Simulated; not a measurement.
## Ionisation potential and electron affinity of C3N4 (graphitic carbon nitride, triazine, flat)

Aim: where the band edges of C3N4 (graphitic carbon nitride, triazine, flat) lie below the vacuum, level by level.

Calculated with an electronic-structure code; density functionals and G0W0, plane waves, PAW, Coulomb interaction cut off across the vacuum.

**1. The structure**

The cell holds 7 atoms: 3 C and 4 N. Its edges and angles: a = 4.782 Å, b = 4.782 Å, c = 23.200 Å, α = 90.0°, β = 90.0°, γ = 120.0°. Vacuum lies along c.

The structure was relaxed with PBE. The runs that relaxed it are not among those shown. The Coulomb interaction is cut off across the vacuum.

**2. PBE, 6×6×1 mesh**

Levels along a band path, at the cheap level, show where the edges lie and whether the meshes to come will hold them.

This step: DFT, PBE, plane waves, PAW; PAW set soft_1.

File input.yaml:

```yaml
crystal:
  lattice:
    - [4.7816677628, 0.0, 0.0]
    - [-2.3908338814, 4.141045755, 0.0]
    - [0.0, 0.0, 23.2]
  atoms:
    - { symbol: C, position: [0.1865246384, 0.8432623192, 0.5] }
    - { symbol: C, position: [0.6567376808, 0.3134753616, 0.5] }
    - { symbol: C, position: [0.6567376808, 0.8432623192, 0.5] }
    - { symbol: "N", position: [0.3368037031, 0.1631962969, 0.5] }
    - { symbol: "N", position: [0.3368037031, 0.6736074062, 0.5] }
    - { symbol: "N", position: [0.8263925938, 0.1631962969, 0.5] }
    - { symbol: "N", position: [0.8333333333, 0.6666666667, 0.5] }
  periodic: [true, true, false]
kpoints:
  mp_grid: { grid: [6, 6, 1] }
  band_path:
    path:
      - [0, 0, 0]
      - [0.5, 0, 0]
      - [0.3333333333333, 0.3333333333333, 0]
      - [0, 0, 0]
    npoints: 10
hamiltonian:
  xc: pbe
  pseudopotentials: { kind: paw, paw: { folder: soft_1 } }
scf:
  occupations: { method: fermi_dirac, width: 0.02 }
  n_extra_bands: 6
output:
  eigenvalues: true
  forces: true
  stress: true
  write_density: true
  write_potential: true
  elf: true
  volumetric_format: npy
```

Started as:

```bash
$ dft run input.yaml --threads 4 --pin off --max-ram 17510MiB --backend cpu --events-out ev --progress --plain --runs-dir out
```

Numbers of over 12 decimals in the logs are rounded to 6 here.

What it wrote:

```text
scf.n_extra_bands = 6 over 16 filled bands (N_el = 32.0): the run solves 22 bands
Engine: dft, aarch64-unknown-linux-gnu
Pseudopotentials: kind: paw
Pseudopotential: C, paw, valence charge 4, recommended cutoff 420 eV (normal), soft_1/C.paw
Pseudopotential: N, paw, valence charge 5, recommended cutoff 420 eV (normal), soft_1/N.paw
Functional definition: PBE
  parameter kappa = 0.804
  parameter beta = 0.066725
  exchange = pbe_x(kappa = kappa, mu = beta*pi^2/3)
  correlation = pbe_c(beta = beta)
Crystal: 7 atoms, lattice volume = 459.386 Å³
Basis set: ecut = 420 eV, 8879 PW (Γ), exchange–correlation on 64×64×320 points (8 copies of the dense FFT grid, shifted against one another)
Bands: 22, of which v1, the nominal top of the filled ones, is band 16 counted from 1 (15 counted from 0)
Symmetry: 12 space group operations
Space group: P-6m2 (ITA 187), of the structure as read, at distance tolerance 7.7e-5 Å
k-points: 7 of 36 (time reversal used)
Non-local potential: C, projectors of the file, l = 0: 2, l = 1: 2, l = 2: 1
Non-local potential: N, projectors of the file, l = 0: 2, l = 1: 2, l = 2: 1
PAW form: soft (Blöchl's): semilocal exchange-correlation on the pseudo side does not see the compensation charge
PAW one-centre angular grid: C, 110 points (default); XC on 64 Gauss nodes
PAW one-centre angular grid: N, 110 points (default); XC on 64 Gauss nodes
Initial density: superposition of atomic densities (neutral atoms: chi_scale 0, normalization atom)
Initial wavefunctions: pseudopotential atomic-orbital guess
Functional: x = pbe(κ = 0.804, μ = 0.219515), c = pbe(β = 0.066725)
SCF iter   1: F=—  HF=-2290.585877 eV  |F-HF|=—  |Δ(HF+E_count)|=         —  Δρ=5.71e-2  dr2=1.31e1  ethr=3.10e-3  ⟨swp⟩=11.4  Hψ=1163  notcnv=0
preconditioner: auto → Resta (q_TF=auto, 1.750 Å⁻¹)  ε∞=1.4  [insulator: Δε(μ)=3.847 eV  Ē_g=16.155 eV  σ=0.020 eV  W_gap=1.00  n_scr=54 (ndim 8)  ℏωp=9.8 eV  f_vac=0.810  D(μ)=0.00/eV (n_scr^D=0)  ε∞_Penn≈1.4  vacuum switching on, ρ_ref=1.9e-2 e/Å³]
SCF iter   2: F=—  HF=-2287.006068 eV  |F-HF|=—  |Δ(HF+E_count)|=    3.58e0  Δρ=3.14e-2  dr2=2.94e0  ethr=3.10e-3  ⟨swp⟩=4.6  Hψ=484  notcnv=0  defer=10
SCF iter   3: F=—  HF=-2286.360609 eV  |F-HF|=—  |Δ(HF+E_count)|=   6.45e-1  Δρ=1.17e-2  dr2=4.36e-1  ethr=3.10e-3  ⟨swp⟩=2.4  Hψ=355  notcnv=0  defer=13
SCF iter   4: F=—  HF=-2286.278214 eV  |F-HF|=—  |Δ(HF+E_count)|=   8.24e-2  Δρ=5.54e-3  dr2=9.00e-2  ethr=1.36e-3  ⟨swp⟩=2.9  Hψ=343  notcnv=0  defer=13
SCF iter   5: F=—  HF=-2286.259601 eV  |F-HF|=—  |Δ(HF+E_count)|=   1.86e-2  Δρ=1.55e-3  dr2=3.54e-3  ethr=2.81e-4  ⟨swp⟩=2.9  Hψ=293  notcnv=0  defer=13
SCF iter   6: F=—  HF=-2286.260133 eV  |F-HF|=—  |Δ(HF+E_count)|=   5.32e-4  Δρ=3.04e-4  dr2=2.05e-4  ethr=1.11e-5  ⟨swp⟩=3.1  Hψ=276  notcnv=0  defer=13
SCF iter   7: F=—  HF=-2286.260202 eV  |F-HF|=—  |Δ(HF+E_count)|=   6.84e-5  Δρ=4.64e-5  dr2=5.28e-6  ethr=6.39e-7  ⟨swp⟩=2.0  Hψ=253  notcnv=0  defer=13
SCF iter   8: F=—  HF=-2286.260259 eV  |F-HF|=—  |Δ(HF+E_count)|=   5.69e-5  Δρ=1.36e-5  dr2=3.77e-7  ethr=1.65e-8  ⟨swp⟩=3.0  Hψ=303  notcnv=0  defer=13
SCF iter   9: F=-2286.260259 eV  HF=-2286.260259 eV  |F-HF|=7.45e-9  |Δ(HF+E_count)|=   9.05e-8  Δρ=2.66e-6  dr2=1.84e-8  ethr=3.13e-10  ⟨swp⟩=25.1  Hψ=1940  notcnv=0
SCF 1 converged in 9 iterations: F = -2286.260259 eV  dr2 = 1.84e-8
[...]
NSCF: frozen V_eff on 31 k-points
WARN: The output density's exchange-correlation potential varies sharply where the density is thin. Do not read a vacuum level from v_tot or v_xc, or from such a field of the output density. On a cell that repeats whose density bears no net charge and no dipole along the vacuum's axis use v_es (v_loc + v_h of the components); under efield.dipole_correction with no amplitude use v_es + v_field, which holds any externa [...]
SCF converged after 9 iterations
Free energy (F): -2286.260259 eV
Harris-Foulkes:  -2286.260259 eV  (|F-HF|=7.45e-9)
Internal energy: -2286.260259 eV  (E = F + TS)
E sigma→0 (E₀):  -2286.260259 eV
Fermi energy:    -3.696714 eV
--- Per-component energies (eV) ---
  E_band       = -456.150826
  E_kinetic    = 780.589381
  E_local      = -25813.604832  (includes V_loc(G=0)·N_el)
  E_nonlocal   = 210.215966
  E_hartree    = 12469.955679
  E_xc         = -373.411587
  E_vxc        = -467.715226  (∫ρ·V_xc dr)
  E_paw        = -813.224226  (= ΣΔE_a)
  E_vpaw       = -105.548289  (= ΣTr[D̂ρ^β])
  E_aug_tail   = 0.003837  (compensation charges beyond the density's cutoff)
  E_ewald      = 11253.215524
  E_smearing   = -0.000000  (= −TS)
  E_closure    = 0.000000  (closes the sum)
  Σ components = -2286.260259   (vs F -2286.260259, Δ=0.00e0)
--- Forces (eV/Å), atoms counted from 1 ---
  atom   1  C      0.00028245     0.00016307     0.00000000
  atom   2  C     -0.00000000    -0.00032614     0.00000000
  atom   3  C     -0.00028245     0.00016307     0.00000000
  atom   4  N      0.00034800    -0.00020092     0.00000000
  atom   5  N     -0.00000000     0.00040184     0.00000000
  atom   6  N     -0.00034800    -0.00020092     0.00000000
  atom   7  N      0.00000000     0.00000000     0.00000000
  max |Σ_I F_I| component: 6.66e-16 eV/Å
--- 2D stress c σ (N/m, compression-positive) ---
        0.003068       0.000000       0.000000
        0.000000       0.003068       0.000000
        0.000000       0.000000       0.000000
  P = ½ c Tr σ = 0.0031 N/m
--- Band table (eV; the first three rows and the last of 7) ---
  k-point 0: bands = [... 12 lower, -8.1519, -7.1654, -4.5162, -4.5162, -2.8775, -2.8775, -0.9303 (-0.9306°), -0.2100 (-0.2248°), ... 2 higher]
  k-point 1: bands = [... 12 lower, -8.2134, -6.8902, -5.0596, -4.6234, -2.6931, -2.3840, -0.6878 (-0.6882°), 0.0332 (0.0184°), ... 2 higher]
  k-point 2: bands = [... 12 lower, -8.3288, -6.7324, -6.3940, -4.8442, -2.3145, -1.3321, 0.0148 (0.0145°), 0.7570 (0.7429°), ... 2 higher]
  k-point 6: bands = [... 12 lower, -7.9724, -7.9236, -6.2084, -5.5848, -2.4982, 0.0333, 1.6237 (1.6237°), 1.7953 (1.7951°), ... 2 higher]
  ° read free of the cell's end (the report's vacuum.weakly_bound_levels)
```

It took 6 s on 4 threads of Arm Neoverse V1, shared host; peak memory 0.66 GiB; 23 s of CPU time.

The column dr2 measures how far the density is from self-consistency, as an energy; F and HF (Harris–Foulkes) agree once it is small.

This step gave:

```yaml
filled_bands: 16
gap: 1.639 eV
valence_top_at: Γ
conduction_bottom_at: Γ
least_direct_gap: 1.639 eV
cell_height: 23.20 Å
thickness_between_outer_atoms: 0 Å
ionisation_potential_top_face: 4.516 eV
electron_affinity_top_face: 2.877 eV
```

The gap is direct, at Γ.

Table of planar mean of the electrostatic potential energy by height above the sheet's middle:

height above the sheet's middle (Å), planar mean of the electrostatic potential energy (eV) and a bar from the least value:
```
     -3.0        0.0 ##############################
     -2.5        0.0 ##############################
     -2.0        0.0 ##############################
     -1.5       -0.3 ##############################
     -1.0       -1.8 ############################
     -0.5      -12.7 ################
      0.0      -26.9 
      0.5      -12.7 ################
      1.0       -1.8 ############################
      1.5       -0.3 ##############################
      2.0        0.0 ##############################
      2.5        0.0 ##############################
      3.0        0.0 ##############################
```

**3. r2SCAN, 6×6×1 mesh**

r2SCAN sits between gradient functionals and hybrids in what it does to gaps, at little more than semilocal cost.

This step: DFT, r2SCAN, plane waves, PAW; PAW set soft_1.

Changes to input.yaml since step 2:

```diff
@@ -17,13 +17,9 @@
   band_path:
-    path:
-      - [0, 0, 0]
-      - [0.5, 0, 0]
-      - [0.3333333333333, 0.3333333333333, 0]
-      - [0, 0, 0]
-    npoints: 10
+    path: [[0.0, 0.0, 0.0], [0.5, 0.0, 0.0], [0.3333333333, 0.3333333333, 0.0]]
+    npoints: 1
 hamiltonian:
-  xc: pbe
+  xc: r2scan
   pseudopotentials: { kind: paw, paw: { folder: soft_1 } }
 scf:
-  occupations: { method: fermi_dirac, width: 0.02 }
+  occupations: { method: fixed }
   n_extra_bands: 6
@@ -33,5 +29 @@
   stress: true
-  write_density: true
-  write_potential: true
-  elf: true
-  volumetric_format: npy
```

What it wrote:

```text
[...]
Crystal: 7 atoms, lattice volume = 459.386 Å³
Basis set: ecut = 500 eV, 11587 PW (Γ), exchange–correlation on 144×144×720 points (64 copies of the dense FFT grid, shifted against one another)
Bands: 22, of which v1, the nominal top of the filled ones, is band 16 counted from 1 (15 counted from 0)
Symmetry: 12 space group operations
[...]
k-points: 7 of 36 (time reversal used)
[...]
SCF iter   1: F=—  HF=-2295.023621 eV  |F-HF|=—  |Δ(HF+E_count)|=         —  Δρ=5.55e-2  dr2=1.23e1  dr2_τ=2.07e0  ethr=3.10e-3  ⟨swp⟩=7.0  Hψ=922  notcnv=0  defer=28
[...]
SCF iter   9: F=-2291.624943 eV  HF=-2291.624943 eV  |F-HF|=7.79e-10  |Δ(HF+E_count)|=   1.91e-8  Δρ=6.04e-7  dr2=1.72e-9  dr2_τ=1.12e-10  ethr=5.80e-11  ⟨swp⟩=5.4  Hψ=691  notcnv=0
SCF 1 converged in 9 iterations: F = -2291.624943 eV  dr2 = 1.72e-9
[...]
NSCF: frozen V_eff on 3 k-points
[...]
atom   5  N     -0.00000000     0.31891337     0.00000000
  atom   6  N     -0.27618708    -0.15945669     0.00000000
  atom   7  N      0.00000000     0.00000000     0.00000000
  max |Σ_I F_I| component: 3.52e-16 eV/Å
--- 2D stress c σ (N/m, compression-positive) ---
       -2.137321      -0.000000       0.000000
       -0.000000      -2.137321       0.000000
        0.000000       0.000000       0.000000
  P = ½ c Tr σ = -2.1373 N/m
--- Band table (eV; the first three rows and the last of 7) ---
  k-point 0: bands = [... 12 lower, -8.4109, -7.4918, -4.8275, -4.8275, -2.7746, -2.7746, -0.5561 (-0.5575°), 0.0667 (-0.0100°), ... 2 higher]
  k-point 1: bands = [... 12 lower, -8.4743, -7.1772, -5.3924, -4.9431, -2.5799, -2.2534, -0.3094 (-0.3108°), 0.3105 (0.2337°), ... 2 higher]
  k-point 2: bands = [... 12 lower, -8.5932, -6.9999, -6.7811, -5.1797, -2.1791, -1.1405, 0.4020 (0.4007°), 1.0386 (0.9636°), ... 2 higher]
  k-point 6: bands = [... 12 lower, -8.4623, -8.3473, -6.4467, -5.9441, -2.3625, 0.3071, 2.0470 (2.0467°), 2.2196 (2.2190°), ... 2 higher]
  ° read free of the cell's end (the report's vacuum.weakly_bound_levels)
[key lines of the parts left out:]
SCF converged after 9 iterations
Free energy (F): -2291.624943 eV
Fermi energy:    -4.827503 eV
```

Wall time 9.1 s (4 threads); peak memory 1.4 GiB; 34 s of CPU time.

This step gave:

| Property | Result |
| --- | --- |
| gap | 2.053 eV |
| valence top at | Γ |
| conduction bottom at | Γ |
| least direct gap | 2.053 eV |
| cell height | 23.20 Å |
| thickness between outer atoms | 0 Å |
| ionisation potential (top face) | 4.827 eV |
| electron affinity (top face) | 2.775 eV |

The gap stands +0.41 eV against PBE.

**4. HSE06, 3×3×1 mesh**

The screened hybrid is the usual rung above semilocal functionals: a quarter of exact exchange, cut off beyond a few ångström.

This step: DFT, HSE06, plane waves, PAW; PAW set soft_1.

Changes to input.yaml since step 3:

```diff
@@ -15,3 +15,3 @@
 kpoints:
-  mp_grid: { grid: [6, 6, 1] }
+  mp_grid: { grid: [3, 3, 1] }
   band_path:
@@ -20,3 +20,3 @@
 hamiltonian:
-  xc: r2scan
+  xc: hse06
   pseudopotentials: { kind: paw, paw: { folder: soft_1 } }
@@ -25,5 +25,8 @@
   n_extra_bands: 6
+  convergence: { dr2_threshold: 1.0e-10 }
 output:
   eigenvalues: true
-  forces: true
-  stress: true
+  write_density: true
+  write_potential: true
+  elf: true
+  volumetric_format: npy
```

What it wrote:

```text
[...]
davidson cushion auto → on  (no smearing: the cushion is to keep the highest requested band from converging to the state above it; pin scf.eigensolver.cushion to override)
Crystal: 7 atoms, lattice volume = 459.386 Å³
Basis set: ecut = 420 eV, 8879 PW (Γ)
Bands: 22, of which v1, the nominal top of the filled ones, is band 16 counted from 1 (15 counted from 0)
Symmetry: 12 space group operations
[...]
k-points: 3 of 9 (time reversal used)
[...]
Internal energy: -2285.567537 eV  (E = F + TS)
E sigma→0 (E₀):  -2285.567537 eV
Fermi energy:    -5.685146 eV
[...]
--- Band table (eV) ---
  k-point 0: bands = [... 12 lower, -8.9692, -8.1048, -5.6851, -5.6851, -2.4458, -2.4458, -0.7266, -0.1111, ... 2 higher]
  k-point 1: bands = [... 12 lower, -9.1569, -7.7066, -7.4968, -6.0463, -1.8044, -0.7484, 0.2316, 0.8622, ... 2 higher]
  k-point 2: bands = [... 12 lower, -9.4366, -9.3530, -6.8870, -6.8304, -2.0106, 0.8040, 1.9012, 2.0504, ... 2 higher]
  the weakly bound empty levels are not read free of the cell's end (exact_exchange)
[key lines of the parts left out:]
Free energy (F): -2285.567537 eV
```

The job ended after 42 s (4 threads; peak memory 0.85 GiB; 2.3 min of CPU time).

Numbers from this step:

```yaml
gap: 3.239 eV
valence_top_at: Γ
conduction_bottom_at: Γ
least_direct_gap: 3.239 eV
ionisation_potential_top_face: 5.685 eV
electron_affinity_top_face: 2.446 eV
```

The gap stands +1.60 eV against PBE.

**5. PBE0, 3×3×1 mesh**

PBE0 keeps its quarter of exact exchange at all distances, which suits crystals with ε∞ near 4 best.

This step: DFT, PBE0, plane waves, PAW; PAW set soft_1.

Changes to input.yaml since step 4:

```diff
@@ -20,3 +20,3 @@
 hamiltonian:
-  xc: hse06
+  xc: pbe0
   pseudopotentials: { kind: paw, paw: { folder: soft_1 } }
@@ -25,8 +25,3 @@
   n_extra_bands: 6
-  convergence: { dr2_threshold: 1.0e-10 }
 output:
   eigenvalues: true
-  write_density: true
-  write_potential: true
-  elf: true
-  volumetric_format: npy
```

What it wrote:

```text
[...]
Crystal: 7 atoms, lattice volume = 459.386 Å³
Basis set: ecut = 420 eV, 8879 PW (Γ)
Bands: 22, of which v1, the nominal top of the filled ones, is band 16 counted from 1 (15 counted from 0)
Symmetry: 12 space group operations
[...]
k-points: 3 of 9 (time reversal used)
[...]
Internal energy: -2285.979479 eV  (E = F + TS)
E sigma→0 (E₀):  -2285.979479 eV
Fermi energy:    -6.085619 eV
[...]
--- Band table (eV) ---
  k-point 0: bands = [... 12 lower, -9.3663, -8.4978, -6.0856, -6.0856, -2.0772, -2.0772, -0.4643, 0.0285, ... 2 higher]
  k-point 1: bands = [... 12 lower, -9.5589, -8.1166, -7.8842, -6.4488, -1.4316, -0.3662, 0.4970, 1.0030, ... 2 higher]
  k-point 2: bands = [... 12 lower, -9.8497, -9.7691, -7.2621, -7.2387, -1.6470, 1.2029, 2.1957, 2.3297, ... 2 higher]
  the weakly bound empty levels are not read free of the cell's end (exact_exchange)
[key lines of the parts left out:]
Free energy (F): -2285.979479 eV
```

The job ended after 39 s (4 threads; peak memory 0.87 GiB).

This step gave:

```yaml
gap: 4.008 eV
valence_top_at: Γ
conduction_bottom_at: Γ
least_direct_gap: 4.008 eV
ionisation_potential_top_face: 6.086 eV
electron_affinity_top_face: 2.077 eV
```

The gap stands +2.37 eV against PBE.

**6. G0W0@PBE, 105 bands, 3×3×1 mesh**

Now the one-shot GW correction: screening in the RPA, then the self-energy of the levels asked for. This step takes PAW set soft_1 files.

This step: G0W0 on PBE, plane waves, PAW; PAW set soft_1.

Changes to input.yaml since step 5:

```diff
@@ -16,7 +16,4 @@
   mp_grid: { grid: [3, 3, 1] }
-  band_path:
-    path: [[0.0, 0.0, 0.0], [0.5, 0.0, 0.0], [0.3333333333, 0.3333333333, 0.0]]
-    npoints: 1
 hamiltonian:
-  xc: pbe0
+  xc: pbe
   pseudopotentials: { kind: paw, paw: { folder: soft_1 } }
@@ -24,4 +21,7 @@
   occupations: { method: fixed }
-  n_extra_bands: 6
-output:
-  eigenvalues: true
+gw:
+  n_empty_bands: 89
+  ecut_chi: 19.5
+  qp_bands: [v2, c2]
+  qp_kpoints: band_edges
+  screening: { model: contour_deformation }
```

What it wrote:

```text
[...]
Crystal: 7 atoms, lattice volume = 459.386 Å³
Basis set: ecut = 420 eV, 8879 PW (Γ)
Bands: 23, of which v1, the nominal top of the filled ones, is band 16 counted from 1 (15 counted from 0)
Symmetry: 12 space group operations
[...]
k-points: 3 of 9 (time reversal used)
[...]
1    18     -1.3322   -10.3459    -3.3070   -15.9934  0.7823     1.2938     1.0083  root ?
     2    15     -6.2087   -20.1411     2.2907   -17.5010  0.7928    -6.5606    -6.5582  root
     2    16     -5.5847   -23.7962     4.0373   -18.6326  0.7612    -6.7576    -6.7111  root
     2    17     -2.4983   -10.3651    -2.7865   -15.5508  0.7990     0.0937    -0.0991  root ?
     2    18      0.0333   -10.7222    -3.6801   -17.2087  0.7337     2.7545     2.8397  root
[key lines of the parts left out:]
SCF converged after 9 iterations
Free energy (F): -2286.259150 eV
Fermi energy:    -4.516078 eV
```

Wall time 8.6 s (4 threads); peak memory 0.88 GiB; 31 s of CPU time.

Numbers from this step:

```yaml
bands_summed: 105
plane_waves_in_the_screening_matrix: 95
g0w0_gap_on_the_mesh: 4.994 eV
k_of_the_valence_top: 0, 0, 0
k_of_the_conduction_bottom: 0, 0, 0
starting_gap_on_the_mesh: 1.638 eV
least_direct_g0w0_gap_on_the_computed_points: 4.994 eV
```

The gap on the mesh goes from 1.64 eV to 4.99 eV, a correction of +3.36 eV. The program marks an edge row as in doubt. Between the two edge states, bare exchange in place of the xc potential would open the gap by 9.79 eV, and correlation takes back 6.44 eV.

**7. G0W0@PBE, 270 bands, 3×3×1 mesh**

Another rung: the empty bands reach about as high as the screening cutoff, so the two stay in balance.

Changes to input.yaml since step 6:

```diff
@@ -22,4 +22,4 @@
 gw:
-  n_empty_bands: 89
-  ecut_chi: 19.5
+  n_empty_bands: 254
+  ecut_chi: 39.0
   qp_bands: [v2, c2]
```

What it wrote:

```text
[...]
Crystal: 7 atoms, lattice volume = 459.386 Å³
Basis set: ecut = 420 eV, 8879 PW (Γ)
Bands: 23, of which v1, the nominal top of the filled ones, is band 16 counted from 1 (15 counted from 0)
Symmetry: 12 space group operations
[...]
k-points: 3 of 9 (time reversal used)
[...]
1    18     -1.3322   -10.3459    -3.5472   -15.9934  0.7676     0.9612     0.7680  root ?
     2    15     -6.2087   -20.1411     2.2733   -17.5010  0.7706    -6.5779    -6.5755  root
     2    16     -5.5847   -23.7962     4.3566   -18.6326  0.7396    -6.4139    -6.3918  root
     2    17     -2.4983   -10.3651    -3.0724   -15.5508  0.7830    -0.2551    -0.3850  root ?
     2    18      0.0333   -10.7222    -4.4499   -17.2087  0.7206     2.4216     2.0700  root ?
[key lines of the parts left out:]
SCF converged after 9 iterations
Free energy (F): -2286.259150 eV
Fermi energy:    -4.516078 eV
```

Run time: 31 s. Hardware: 4 threads; peak memory 2 GiB; 1.8 min of CPU time.

This step gave:

- bands summed: 270
- plane waves in the screening matrix: 269
- G0W0 gap on the mesh: 4.384 eV
- k of the valence top: 0, 0, 0
- k of the conduction bottom: 0, 0, 0
- starting gap on the mesh: 1.638 eV
- least direct G0W0 gap on the computed points: 4.384 eV

Against the run with 3×3×1 mesh, 89 empty bands, screening to 19.5 eV, PAW set soft_1 files, the gap moves by −0.61 eV.

(Part 1 of 2 ends here.)

[Paths, hosts, dates, memory and timing lines, banners, echoed tables and standing remarks are left out of the program output.]

[Logs are printed without paths, hosts, clocks, repeated set-up lines and the standing remarks that a program may print on its own settings, such as how far it seeks lower states.]

[Runs of the session that timed out or met a known fault of the program may be left out.]

[Cells called generated may have been cut or substituted from an entry of the Crystallography Open Database or the Materials Project.]

[Hosts, paths, dates, database ids (printed as entryN), source tags and the programs' standing remarks are cut or masked in the printed files.]
